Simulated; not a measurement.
# Scatterers in a linear Au chain

Which defect blocks the current most, and in which spin?

Calculated with an electronic-structure code; DFT PBEsol, plane waves, PAW; relaxation of a chain's period, in the first sound run; inputs show where later runs differ.

## Step 1: Starting point

The cell holds 1 atom: 1 Au. Cell: a = 7.500 Å, b = 7.500 Å, c = 2.530 Å, α = 90.0°, β = 90.0°, γ = 90.0°. Vacuum lies along a and b. The structure's axis is c.

## Step 2: The relaxed wire

Band widths follow the bond lengths, so the chain is relaxed first. The atoms and the third cell vector are free; the box across stays fixed as vacuum. Moments are seeded so that a magnetic state can form if it lies lower. A Fermi-Dirac smearing is set since the result may be a metal. The pressure printed is a third of the stress's trace over the whole box, vacuum included; only the stress along the axis is relaxed.

Contents of input.yaml:

```yaml
crystal:
  lattice:
    - [7.5, 0.0, 0.0]
    - [0.0, 7.5, 0.0]
    - [0.0, 0.0, 2.5296]
  atoms:
    - { symbol: Au, position: [0.5, 0.5, 0.0], spin: 0.5 }
magnetization:
  spin_polarized: true
kpoints:
  mp_grid: { grid: [1, 1, 32] }
scf:
  occupations: { method: fermi_dirac, width: 0.05 }
hamiltonian:
  xc: pbesol
relax:
  cell: { fix: [a, b, alpha, beta, gamma] }
  max_steps: 60
```

On the command line:

```console
dft run input.yaml --threads 4 --pin off --max-ram 8192MiB --backend cpu --events-out ev --progress --plain --runs-dir out
```

Numbers of over 12 decimals in the logs are rounded to 6 here.

What it wrote:

```text
Engine: dft, aarch64-unknown-linux-gnu
Pseudopotentials: kind: paw
Pseudopotential: Au, paw, valence charge 19, recommended cutoff 420 eV (normal), Au.paw
Functional definition: PBEsol
  exchange = pbesol_x
  correlation = pbesol_c
Crystal: 1 atoms, lattice volume = 142.290 Å³
Basis set: ecut = 420 eV, 2777 PW (Γ), exchange–correlation on 108×108×36 points (8 copies of the dense FFT grid, shifted against one another)
Bands: 14, of which v1, the nominal top of the filled ones, is band 10 counted from 1 (9 counted from 0)
Symmetry: 16 space group operations
Space group: P4/mmm (ITA 123), of the structure as read, at distance tolerance 5.2e-5 Å
Magnetic group: BNS 123.339 (UNI 999), of the structure as read, at distance tolerance 5.2e-5 Å
k-points: 17 of 32
Non-local potential: Au, projectors of the file, l = 0: 3, l = 1: 2, l = 2: 2, l = 3: 1
PAW form: soft (Blöchl's): semilocal exchange-correlation on the pseudo side does not see the compensation charge
PAW frozen core: Au, regenerated for the run's functional, and the local potential with it (the file was generated under x = pbe(κ = 0.804, μ = 0.219515), c = pbe(β = 0.066725))
PAW one-centre angular grid: Au, 590 points (default); XC on 64 Gauss nodes
Initial density: superposition of atomic densities (neutral atoms: chi_scale 0, normalization atom)
Starting moments: Σ|m| = 0.5 μB on 1 of 1 site
Initial wavefunctions: pseudopotential atomic-orbital guess
Functional: x = pbesol(κ = 0.804, μ = 0.123457), c = pbesol(β = 0.046)
SCF iter   1: F=—  HF=-13005.324631 eV  |F-HF|=—  |Δ(HF+E_count)|=         —  Δρ=1.55e-2 (↑1.55e-2 ↓9.74e-3)  dr2=7.59e-1  dr2_m=5.53e-2  M=0.254 μB ∫|m|=0.258 μB  β_m=0.30  ethr=3.10e-3  ⟨swp⟩=5.6  Hψ=2503  notcnv=0
preconditioner: auto → LDOS  [metal: Δε(μ)=0.013 eV  Ē_g=8.029 eV  σ=0.050 eV  W_gap=0.07  n_scr=20 (ndim 8)  ℏωp=10.3 eV  f_vac=0.721  D(μ)=1.65/eV (n_scr^D=8)]
spin=Collinear: LDOS preconditioning applied to the charge; magnetization (m = ρ↑ − ρ↓) channel mixes plain (no charge-response kernel on spin).
SCF iter   2: F=—  HF=-13005.203316 eV  |F-HF|=—  |Δ(HF+E_count)|=   1.21e-1  Δρ=9.48e-3 (↑9.48e-3 ↓5.70e-3)  dr2=2.00e-1  dr2_m=3.62e-2  M=0.189 μB ∫|m|=0.201 μB  β_m=0.30  ethr=3.10e-3  ⟨swp⟩=2.0  Hψ=885  notcnv=0  defer=9
preconditioner: auto → Resta (q_TF=auto, 1.951 Å⁻¹)  ε∞=2.6  [insulator: Δε(μ)=0.152 eV  Ē_g=8.230 eV  σ=0.050 eV  W_gap=0.64  n_scr=20 (ndim 8)  ℏωp=10.3 eV  f_vac=0.726  D(μ)=1.19/eV (n_scr^D=8)  ε∞_Penn≈2.6  vacuum switching on, ρ_ref=4.9e-3 e/Å³]
spin=Collinear: Resta preconditioning applied to the charge; magnetization (m = ρ↑ − ρ↓) channel mixes plain (no charge-response kernel on spin).
SCF iter   3: F=—  HF=-13005.159281 eV  |F-HF|=—  |Δ(HF+E_count)|=   4.40e-2  Δρ=4.90e-3 (↑4.37e-3 ↓4.90e-3)  dr2=1.06e-2  dr2_m=2.40e-2  M=0.164 μB ∫|m|=0.167 μB  β_m=0.30  ethr=1.06e-3  ⟨swp⟩=2.2  Hψ=780  notcnv=0  defer=9
SCF iter   4: F=—  HF=-13005.172702 eV  |F-HF|=—  |Δ(HF+E_count)|=   1.34e-2  Δρ=4.45e-3 (↑3.16e-3 ↓4.45e-3)  dr2=8.04e-3  dr2_m=1.70e-2  M=0.134 μB ∫|m|=0.134 μB  β_m=0.30  ethr=5.56e-5  ⟨swp⟩=2.9  Hψ=1052  notcnv=0  defer=9
SCF iter   5: F=—  HF=-13005.172657 eV  |F-HF|=—  |Δ(HF+E_count)|=   4.41e-5  Δρ=2.52e-3 (↑2.52e-3 ↓2.41e-3)  dr2=1.64e-4  dr2_m=7.85e-3  M=0.138 μB ∫|m|=0.139 μB  β_m=0.30  ethr=4.23e-5  ⟨swp⟩=2.4  Hψ=738  notcnv=0  defer=10
SCF iter   6: F=—  HF=-13005.173749 eV  |F-HF|=—  |Δ(HF+E_count)|=   1.09e-3  Δρ=1.99e-3 (↑1.85e-3 ↓1.99e-3)  dr2=6.00e-5  dr2_m=4.79e-3  M=0.127 μB ∫|m|=0.128 μB  β_m=0.30  ethr=8.65e-7  ⟨swp⟩=2.0  Hψ=780  notcnv=0  defer=10
SCF iter   7: F=—  HF=-13005.174344 eV  |F-HF|=—  |Δ(HF+E_count)|=   5.95e-4  Δρ=1.51e-3 (↑1.47e-3 ↓1.51e-3)  dr2=7.29e-6  dr2_m=2.88e-3  M=0.120 μB ∫|m|=0.121 μB  β_m=0.30  ethr=3.16e-7  ⟨swp⟩=1.5  Hψ=568  notcnv=0  defer=10
Mixer restart at iter 7: flushing history
spin-set hold released at iteration 7 (site moments contracting): the magnetisation degrees of freedom join the quasi-Newton model from the next iteration; the mixer history was flushed
SCF iter   8: F=—  HF=-13005.174718 eV  |F-HF|=—  |Δ(HF+E_count)|=   3.74e-4  Δρ=1.21e-3 (↑1.16e-3 ↓1.21e-3)  dr2=7.71e-6  dr2_m=1.84e-3  M=0.112 μB ∫|m|=0.113 μB  β_m=0.57  ethr=3.84e-8  ⟨swp⟩=2.0  Hψ=637  notcnv=0  defer=10
SCF iter   9: F=—  HF=-13005.175507 eV  |F-HF|=—  |Δ(HF+E_count)|=   7.88e-4  Δρ=4.11e-4 (↑4.11e-4 ↓3.63e-4)  dr2=6.96e-6  dr2_m=1.95e-4  M=0.079 μB ∫|m|=0.080 μB  β_m=0.82  ethr=3.84e-8  ⟨swp⟩=2.5  Hψ=989  notcnv=0  defer=10
[...]
SCF iter  14: F=—  HF=-13005.175834 eV  |F-HF|=—  |Δ(HF+E_count)|=   6.47e-7  Δρ=1.12e-6 (↑4.98e-7 ↓1.12e-6)  dr2=3.33e-9  dr2_m=3.53e-10  M=-0.000 μB ∫|m|=0.000 μB  β_m=0.97  ethr=5.26e-10  ⟨swp⟩=3.0  Hψ=1892  notcnv=0
SCF iter  15: F=—  HF=-13005.175834 eV  |F-HF|=—  |Δ(HF+E_count)|=  6.18e-11  Δρ=6.42e-7 (↑6.42e-7 ↓2.69e-7)  dr2=2.78e-10  dr2_m=2.40e-10  M=-0.000 μB ∫|m|=0.000 μB  β_m=0.98  ethr=1.75e-11  ⟨swp⟩=3.0  Hψ=1120  notcnv=0
SCF iter  16: F=-13005.175834 eV  HF=-13005.175834 eV  |F-HF|=0.00e0  |Δ(HF+E_count)|=  7.22e-10  Δρ=3.17e-8 (↑2.58e-8 ↓3.17e-8)  dr2=2.12e-12  dr2_m=6.21e-13  M=-0.000 μB ∫|m|=0.000 μB  ethr=1.46e-12  ⟨swp⟩=2.9  Hψ=1075  notcnv=0
WARN: the starting moments were not kept: the SCF closed with an absolute magnetisation of 4.9e-6 μB, where they sum to 0.5 μB in size (1 site). That is at most 0.1 of that sum. Measured as dr2_m measures the in/out step, that magnetisation stands 1.0e-11 eV from none, at or under the dr2_threshold of 1.0e-7 eV: it is no larger than a step whose dr2_m would equal this threshold. The system may hold no moment; this SC [...]
SCF 1 converged in 16 iterations: F = -13005.175834 eV  dr2 = 2.12e-12
  greatest PAW one-centre occupation: 1.001 electrons in one spin orbital (limit 2), on the Au atom at site 0 (counted from 0), in its partial waves of l = 0
relax step   1: F+E_penalty+E_count = -13005.17583405 eV  Δ(F+E_penalty+E_count) = +0.000e0 eV  max|allowed force component| = 0.000e0 eV/Å  Δτ_max = 0.0000 Å  P = -0.071 GPa  Ω = 142.290 Å³  fix = [a, b, alpha, beta, gamma]  reactions: a -0.081, b -0.081 GPa  (16 SCF iters, dr2 threshold 1.00e-7 eV, accepted)
Initial density: handed on by an earlier stage of this run
Starting moments: Σ|m| = 0.5 μB on 1 of 1 site; this step starts from the density that it was given
Initial wavefunctions: pseudopotential atomic-orbital guess (no wavefunctions were taken with the density)
iter 1 solved again at ethr=4.88e-7 eV; its pass at ethr=3.10e-3 eV (dr2=9.27e-5 eV) is discarded
SCF iter   1: F=—  HF=-13005.175834 eV  |F-HF|=—  |Δ(HF+E_count)|=         —  Δρ=5.15e-7 (↑5.15e-7 ↓5.07e-7)  dr2=1.49e-9  dr2_m=7.04e-13  M=-0.000 μB ∫|m|=0.000 μB  β_m=0.30  ethr=4.88e-7  ⟨swp⟩=3.1  Hψ=3940  notcnv=0
eigensolver tolerance schedule: the retry pair's looser diagonalisation over-reported the residual by 62064.38 of it (diagonalisation noise at an unbounded share of the residual, at the tolerance the schedule requests for it); recorded, not acted on — ethr = c·dr2/N_el stays at c = 1.0e-1
preconditioner: auto → Resta (q_TF=auto, 1.951 Å⁻¹)  ε∞=2.4  [insulator: Δε(μ)=0.433 eV  Ē_g=8.674 eV  σ=0.050 eV  W_gap=0.52  n_scr=20 (ndim 8)  ℏωp=10.3 eV  f_vac=0.728  D(μ)=2.35/eV (n_scr^D=12)  ε∞_Penn≈2.4  vacuum switching on, ρ_ref=5.5e-3 e/Å³]
spin=Collinear: Resta preconditioning applied to the charge; magnetization (m = ρ↑ − ρ↓) channel mixes plain (no charge-response kernel on spin).
SCF iter   2: F=—  HF=-13005.175834 eV  |F-HF|=—  |Δ(HF+E_count)|=   3.66e-7  Δρ=4.18e-7 (↑4.13e-7 ↓4.18e-7)  dr2=1.07e-9  dr2_m=4.03e-13  M=-0.000 μB ∫|m|=0.000 μB  β_m=0.23  ethr=7.86e-12  ⟨swp⟩=3.4  Hψ=1029  notcnv=0
SCF iter   3: F=—  HF=-13005.175834 eV  |F-HF|=—  |Δ(HF+E_count)|=  1.62e-10  Δρ=2.14e-7 (↑2.07e-7 ↓2.14e-7)  dr2=2.65e-10  dr2_m=3.69e-13  M=-0.000 μB ∫|m|=0.000 μB  β_m=0.28  ethr=5.61e-12  ⟨swp⟩=1.0  Hψ=476  notcnv=0
SCF iter   4: F=—  HF=-13005.175834 eV  |F-HF|=—  |Δ(HF+E_count)|=  5.64e-11  Δρ=9.57e-8 (↑8.71e-8 ↓9.57e-8)  dr2=4.71e-11  dr2_m=2.94e-13  M=-0.000 μB ∫|m|=0.000 μB  β_m=0.64  ethr=1.40e-12  ⟨swp⟩=1.2  Hψ=515  notcnv=0
SCF iter   5: F=—  HF=-13005.175834 eV  |F-HF|=—  |Δ(HF+E_count)|=  5.46e-12  Δρ=7.08e-8 (↑6.03e-8 ↓7.08e-8)  dr2=2.42e-11  dr2_m=1.69e-13  M=-0.000 μB ∫|m|=0.000 μB  β_m=0.82  ethr=1.00e-12  ⟨swp⟩=1.0  Hψ=476  notcnv=0
SCF iter   6: F=-13005.175834 eV  HF=-13005.175834 eV  |F-HF|=3.64e-12  |Δ(HF+E_count)|=  1.09e-11  Δρ=2.62e-8 (↑1.43e-8 ↓2.62e-8)  dr2=2.11e-12  dr2_m=9.03e-14  M=-0.000 μB ∫|m|=0.000 μB  ethr=1.00e-12  ⟨swp⟩=4.0  Hψ=1891  notcnv=0
the starting moments were not kept: the SCF closed with an absolute magnetisation of 2.6e-6 μB, where they sum to 0.5 μB in size (1 site). That is at most 0.1 of that sum. Measured as dr2_m measures the in/out step, that magnetisation stands 4.3e-12 eV from none, at or under the dr2_threshold of 1.0e-11 eV: it is no larger than a step whose dr2_m would equal this threshold.
SCF 2 converged in 6 iterations: F = -13005.175834 eV  dr2 = 2.11e-12
relax step   2: F+E_penalty+E_count = -13005.17583405 eV  Δ(F+E_penalty+E_count) = +1.601e-10 eV  max|allowed force component| = 0.000e0 eV/Å  Δτ_max = 0.0000 Å  P = -0.071 GPa  Ω = 142.290 Å³  fix = [a, b, alpha, beta, gamma]  reactions: a -0.081, b -0.081 GPa  stress off target by 4.90e-2 GPa on what of the cell is left free  SCF on the basis re-selected at this cell (its energy is not comparable with the rows above)  (6 SCF iters)
basis re-selected at this cell: Δ(F+E_penalty+E_count) = +1.601e-10 eV, ΔP = +0.000 GPa vs the last step (what re-selecting the basis moved, of the pressure what is left beyond the Pulay correction that the steps carried, after the strain that the cell walked since its last selection, with what the two solves' SCF thresholds leave and, on support functions, any second-order correction that the steps lacked; it is no  [...]
SCF converged after 6 iterations
Magnetization: -0.0000 μB (9.5000 up, 9.5000 down)
Absolute magnetization: 0.0000 μB (∫|ρ↑−ρ↓|, with the PAW one-centre terms)
Spin contamination: 0.0000 ħ² per cell (⟨S²⟩ above its minimum at these occupations)
Per-site moments (μB) at R_I (Å): [(-2.354428616186036e-6, 1.04346)]
Free energy (F): -13005.175834 eV
Harris-Foulkes:  -13005.175834 eV  (|F-HF|=3.64e-12)
Internal energy: -13005.157770 eV  (E = F + TS)
E sigma→0 (E₀):  -13005.166802 eV
Entropy (-TS):   -0.018064 eV (-18.064 meV/atom)
Fermi energy:    -3.473071 eV
--- Per-component energies (eV) ---
  E_band       = -617.604021
  E_kinetic    = 605.902961
  E_local      = -5736.839535  (includes V_loc(G=0)·N_el)
  E_nonlocal   = 78.465469
  E_hartree    = 2536.203359
  E_xc         = -224.238911
  E_vxc        = -271.287467  (∫ρ·V_xc dr)
  E_paw        = -9567.045084  (= ΣΔE_a)
  E_vpaw       = -366.253664  (= ΣTr[D̂ρ^β])
  E_aug_tail   = 0.001399  (compensation charges beyond the density's cutoff)
  E_ewald      = -697.916906
  E_core_change = 0.309479  (= ΣΔE_core)
  E_smearing   = -0.018064  (= −TS)
  E_closure    = 0.000000  (closes the sum)
  Σ components = -13005.175834   (vs F -13005.175834, Δ=0.00e0)
--- Forces (eV/Å), atoms counted from 1 ---
  atom   1  Au     0.00000000    -0.00000000     0.00000000
  max |Σ_I F_I| component: 3.28e-28 eV/Å
--- Stress (GPa, compression-positive) ---
       -0.081467       0.000000       0.000000
        0.000000      -0.081467       0.000000
        0.000000       0.000000      -0.049006
  P = ⅓ Tr σ = -0.0706 GPa (-0.706 kbar)
--- Relaxed structure (1 steps of the walk, 1 accepted, 1 SCFs on fresh bases) ---
  F+E_penalty+E_count = -13005.17583405 eV   max|allowed force component| = 0.000e0 eV/Å   (the final SCF, on the basis selected at the relaxed cell)
  cell:  # Å, volume = 142.2900 Å³
    - [7.5, 0.0, 0.0]
    - [0.0, 7.5, 0.0]
    - [0.0, 0.0, 2.5296]
  atoms:
    - { symbol: Au, position: [0.5, 0.5, 0.0] }
```

It took 3 s on 4 threads of Arm Neoverse V2, shared host; peak memory 0.39 GiB.

Little changed from the start: no atom moved by 0.005 Å and no cell edge by 0.1 %.

This step gave:

```yaml
energy_at_zero_smearing: -13005.1668 eV
cell_length_along_the_wire: 2.530 Å
```

The cell's length comes to 2.530 Å with no moment.

## Step 3: The perfect wire

This step: DFT PBEsol, plane waves, PAW; channels and complex bands of a perfect chain.

At the relaxed period the Bloch states of the perfect chain are found at each energy: those that move forward count the open channels, and those that decay describe how a disturbance dies away inside the wire itself. An energy step of 0.035 eV is under the 0.039 eV that the program asks for its thermal average at 300 K.

input.yaml, the sections that differ from step 2:

```yaml
crystal:
  lattice:
    - [7.5, 0.0, 0.0]
    - [0.0, 7.5, 0.0]
    - [0.0, 0.0, 2.5296]
  atoms:
    - { symbol: Au, position: [0.5, 0.5, 0.0] }
output:
  transmission:
    e_range: [-2, 2]
    de: 0.035
    kmesh: [1, 1]
    reduced_basis: true
    leads: [[0, 0]]
# kpoints, scf, hamiltonian: as in step 2
# magnetization: removed
# relax: removed
```

What it wrote:

```text
[...]
Crystal: 1 atoms, lattice volume = 142.290 Å³
Basis set: ecut = 420 eV, 2777 PW (Γ)
Bands: 14, of which v1, the nominal top of the filled ones, is band 10 counted from 1 (9 counted from 0)
Symmetry: 16 space group operations
[...]
k-points: 17 of 32
[...]
SCF iter   1: F=—  HF=-13005.174718 eV  |F-HF|=—  |Δ(HF+E_count)|=         —  Δρ=1.94e-3  dr2=4.18e-3  ethr=1.77e-3  ⟨swp⟩=5.8  Hψ=1356  notcnv=0
[...]
SCF iter   6: F=-13005.175891 eV  HF=-13005.175891 eV  |F-HF|=1.02e-8  |Δ(HF+E_count)|=   5.77e-9  Δρ=1.91e-6  dr2=3.04e-9  ethr=5.26e-10  ⟨swp⟩=4.5  Hψ=920  notcnv=0
SCF 1 converged in 6 iterations: F = -13005.175891 eV  dr2 = 3.04e-9
[...]
transmission: 4 of 24 steps passed
transmission: 8 of 24 steps passed
[...]
transmission: 24 of 24 steps passed
SCF converged after 6 iterations
Free energy (F): -13005.175891 eV
[...]
Internal energy: -13005.157827 eV  (E = F + TS)
E sigma→0 (E₀):  -13005.166859 eV
Entropy (-TS):   -0.018064 eV (-18.064 meV/atom)
Fermi energy:    -3.473259 eV
[...]
--- Band table (eV; the first three rows and the last of 17) ---
  k-point 0: bands = [... 6 lower, -5.0404, -4.7022, -3.4808, -3.4808, 0.7851, 0.7851, 2.6201, 4.0436]
  k-point 1: bands = [... 6 lower, -5.0347, -4.6884, -3.5311, -3.5311, 0.8357, 0.8357, 2.6421, 4.0653]
  k-point 2: bands = [... 6 lower, -5.0178, -4.6470, -3.6738, -3.6738, 0.9809, 0.9809, 2.7079, 4.1306]
  k-point 16: bands = [... 6 lower, -4.4115, -4.4108, -3.6402, 1.3381, 3.5753, 6.5555, 6.5555, 8.2641]
--- Transmission ---
  basis      : 497 plane waves across, 4 finite elements along
  points     : 1, standing for a mesh of 1 x 1
  filling    : by the input's occupations and mesh, since the crystals that have channels conduct as metals do. If one of these is a semiconductor, that mesh has misplaced its level
  energies   : 115 from -2.000000 to 1.990000 eV about the Fermi level, 0.035000 eV apart; the leads are filled to 0.000000 eV, and channels, transmission and decay are at -0.005000 eV
  crystal 0  : Au1, at the sites [0, 0], period 2.5296 Å: whole cells are its period
    offset         : up to 0.0000 Å between an atom of the period and one for which it stands
    filled         : 17.2 meV over the level at which it is neutral
    channels       : 1.000000e0 a spin
    conductance    : 2.5522e14 S/m² at 300 K; may be off by some 0.1 % by where its bands' edges are placed, 17.8 % from the distance to neutral
```

Run time: 7.5 s. Hardware: 4 threads; peak memory 0.46 GiB.

Numbers from this step:

* energy at zero smearing: -13005.1669 eV
* channels at the energy nearest the Fermi level, one spin: 1
* conductance of the lead as this run defines it: 1.853 G₀
* band gap: 0 eV

Open channels of the lead, one spin against energy, zero at the Fermi level:

| energy (eV) | open channels of the lead, one spin |
| --- | --- |
| -2.00 | 3 |
| -1.90 | 3 |
| -1.79 | 3 |
| -1.69 | 3 |
| -1.58 | 3 |
| -1.48 | 5 |
| -1.37 | 5 |
| -1.23 | 5 |
| -1.12 | 6 |
| -1.02 | 6 |
| -0.92 | 4 |
| -0.81 | 4 |
| -0.70 | 4 |
| -0.60 | 4 |
| -0.49 | 4 |
| -0.39 | 4 |
| -0.28 | 4 |
| -0.18 | 4 |
| -0.07 | 3 |
| -0.01 | 1 |
| 0.07 | 1 |
| 0.17 | 1 |
| 0.28 | 1 |
| 0.38 | 1 |
| 0.48 | 1 |
| 0.59 | 1 |
| 0.69 | 1 |
| 0.80 | 1 |
| 0.91 | 1 |
| 1.01 | 1 |
| 1.11 | 1 |
| 1.22 | 1 |
| 1.36 | 1 |
| 1.47 | 1 |
| 1.57 | 1 |
| 1.68 | 1 |
| 1.78 | 1 |
| 1.89 | 1 |
| 1.99 | 1 |

The slowest values at each energy, most degenerate partners merged, listed up to 1.5 1/Å. Table of Im kz of the slowest decaying states by energy, zero at the Fermi level:

| energy (eV) | decay 1 (Å⁻¹) | decay 2 (Å⁻¹) | decay 3 (Å⁻¹) | decay 4 (Å⁻¹) |
| --- | --- | --- | --- | --- |
| -2.000 | 0.568 | 0.621 | 0.624 | 1.49 |
| -1.790 | 0.460 | 0.464 | 0.488 | 1.47 |
| -1.615 | 0.215 | 0.222 | 0.406 | 1.45 |
| -1.405 | 0.276 | 1.43 | 1.45 | - |
| -1.195 | 1.41 | 1.43 | - | - |
| -0.985 | 1.39 | 1.41 | - | - |
| -0.810 | 0.332 | 0.333 | 1.37 | 1.40 |
| -0.600 | 0.514 | 0.514 | 1.35 | 1.38 |
| -0.390 | 0.626 | 0.626 | 1.33 | 1.36 |
| -0.215 | 0.696 | 0.696 | 1.31 | 1.34 |
| -0.005 | 0.0180 | 0.197 | 0.763 | 0.763 |
| 0.205 | 0.154 | 0.299 | 0.818 | 0.818 |
| 0.415 | 0.210 | 0.373 | 0.863 | 0.863 |
| 0.590 | 0.244 | 0.423 | 0.896 | 0.896 |
| 0.800 | 0.275 | 0.473 | 0.931 | 0.931 |
| 1.010 | 0.298 | 0.515 | 0.961 | 0.961 |
| 1.185 | 0.314 | 0.545 | 0.984 | 0.984 |
| 1.395 | 0.328 | 0.578 | 1.01 | 1.01 |
| 1.605 | 0.338 | 0.606 | 1.03 | 1.03 |
| 1.815 | 0.345 | 0.630 | 1.05 | 1.05 |

By hand: the program gives 2.5522 × 10^14 S/m² over the cell's cross-section of 56.25 Å² = 5.625 × 10^-19 m², so one cell conducts 1.436 × 10^-4 S. Divided by G0 = 2e²/h = 7.748 × 10^-5 S this is 1.85 G0, a resistance of 6.97 kΩ.

At the computed energy nearest the Fermi level there are 1 channel a spin, and the thermal average gives 1.85 G₀.

(Part 1 of 6 ends here.)

[Logs are printed without paths, hosts, clocks, repeated set-up lines and the standing remarks that a program may print on its own settings, such as how far it seeks lower states.]

[Hosts, paths, dates, database ids (printed as entryN), source tags and the programs' standing remarks are cut or masked in the printed files.]
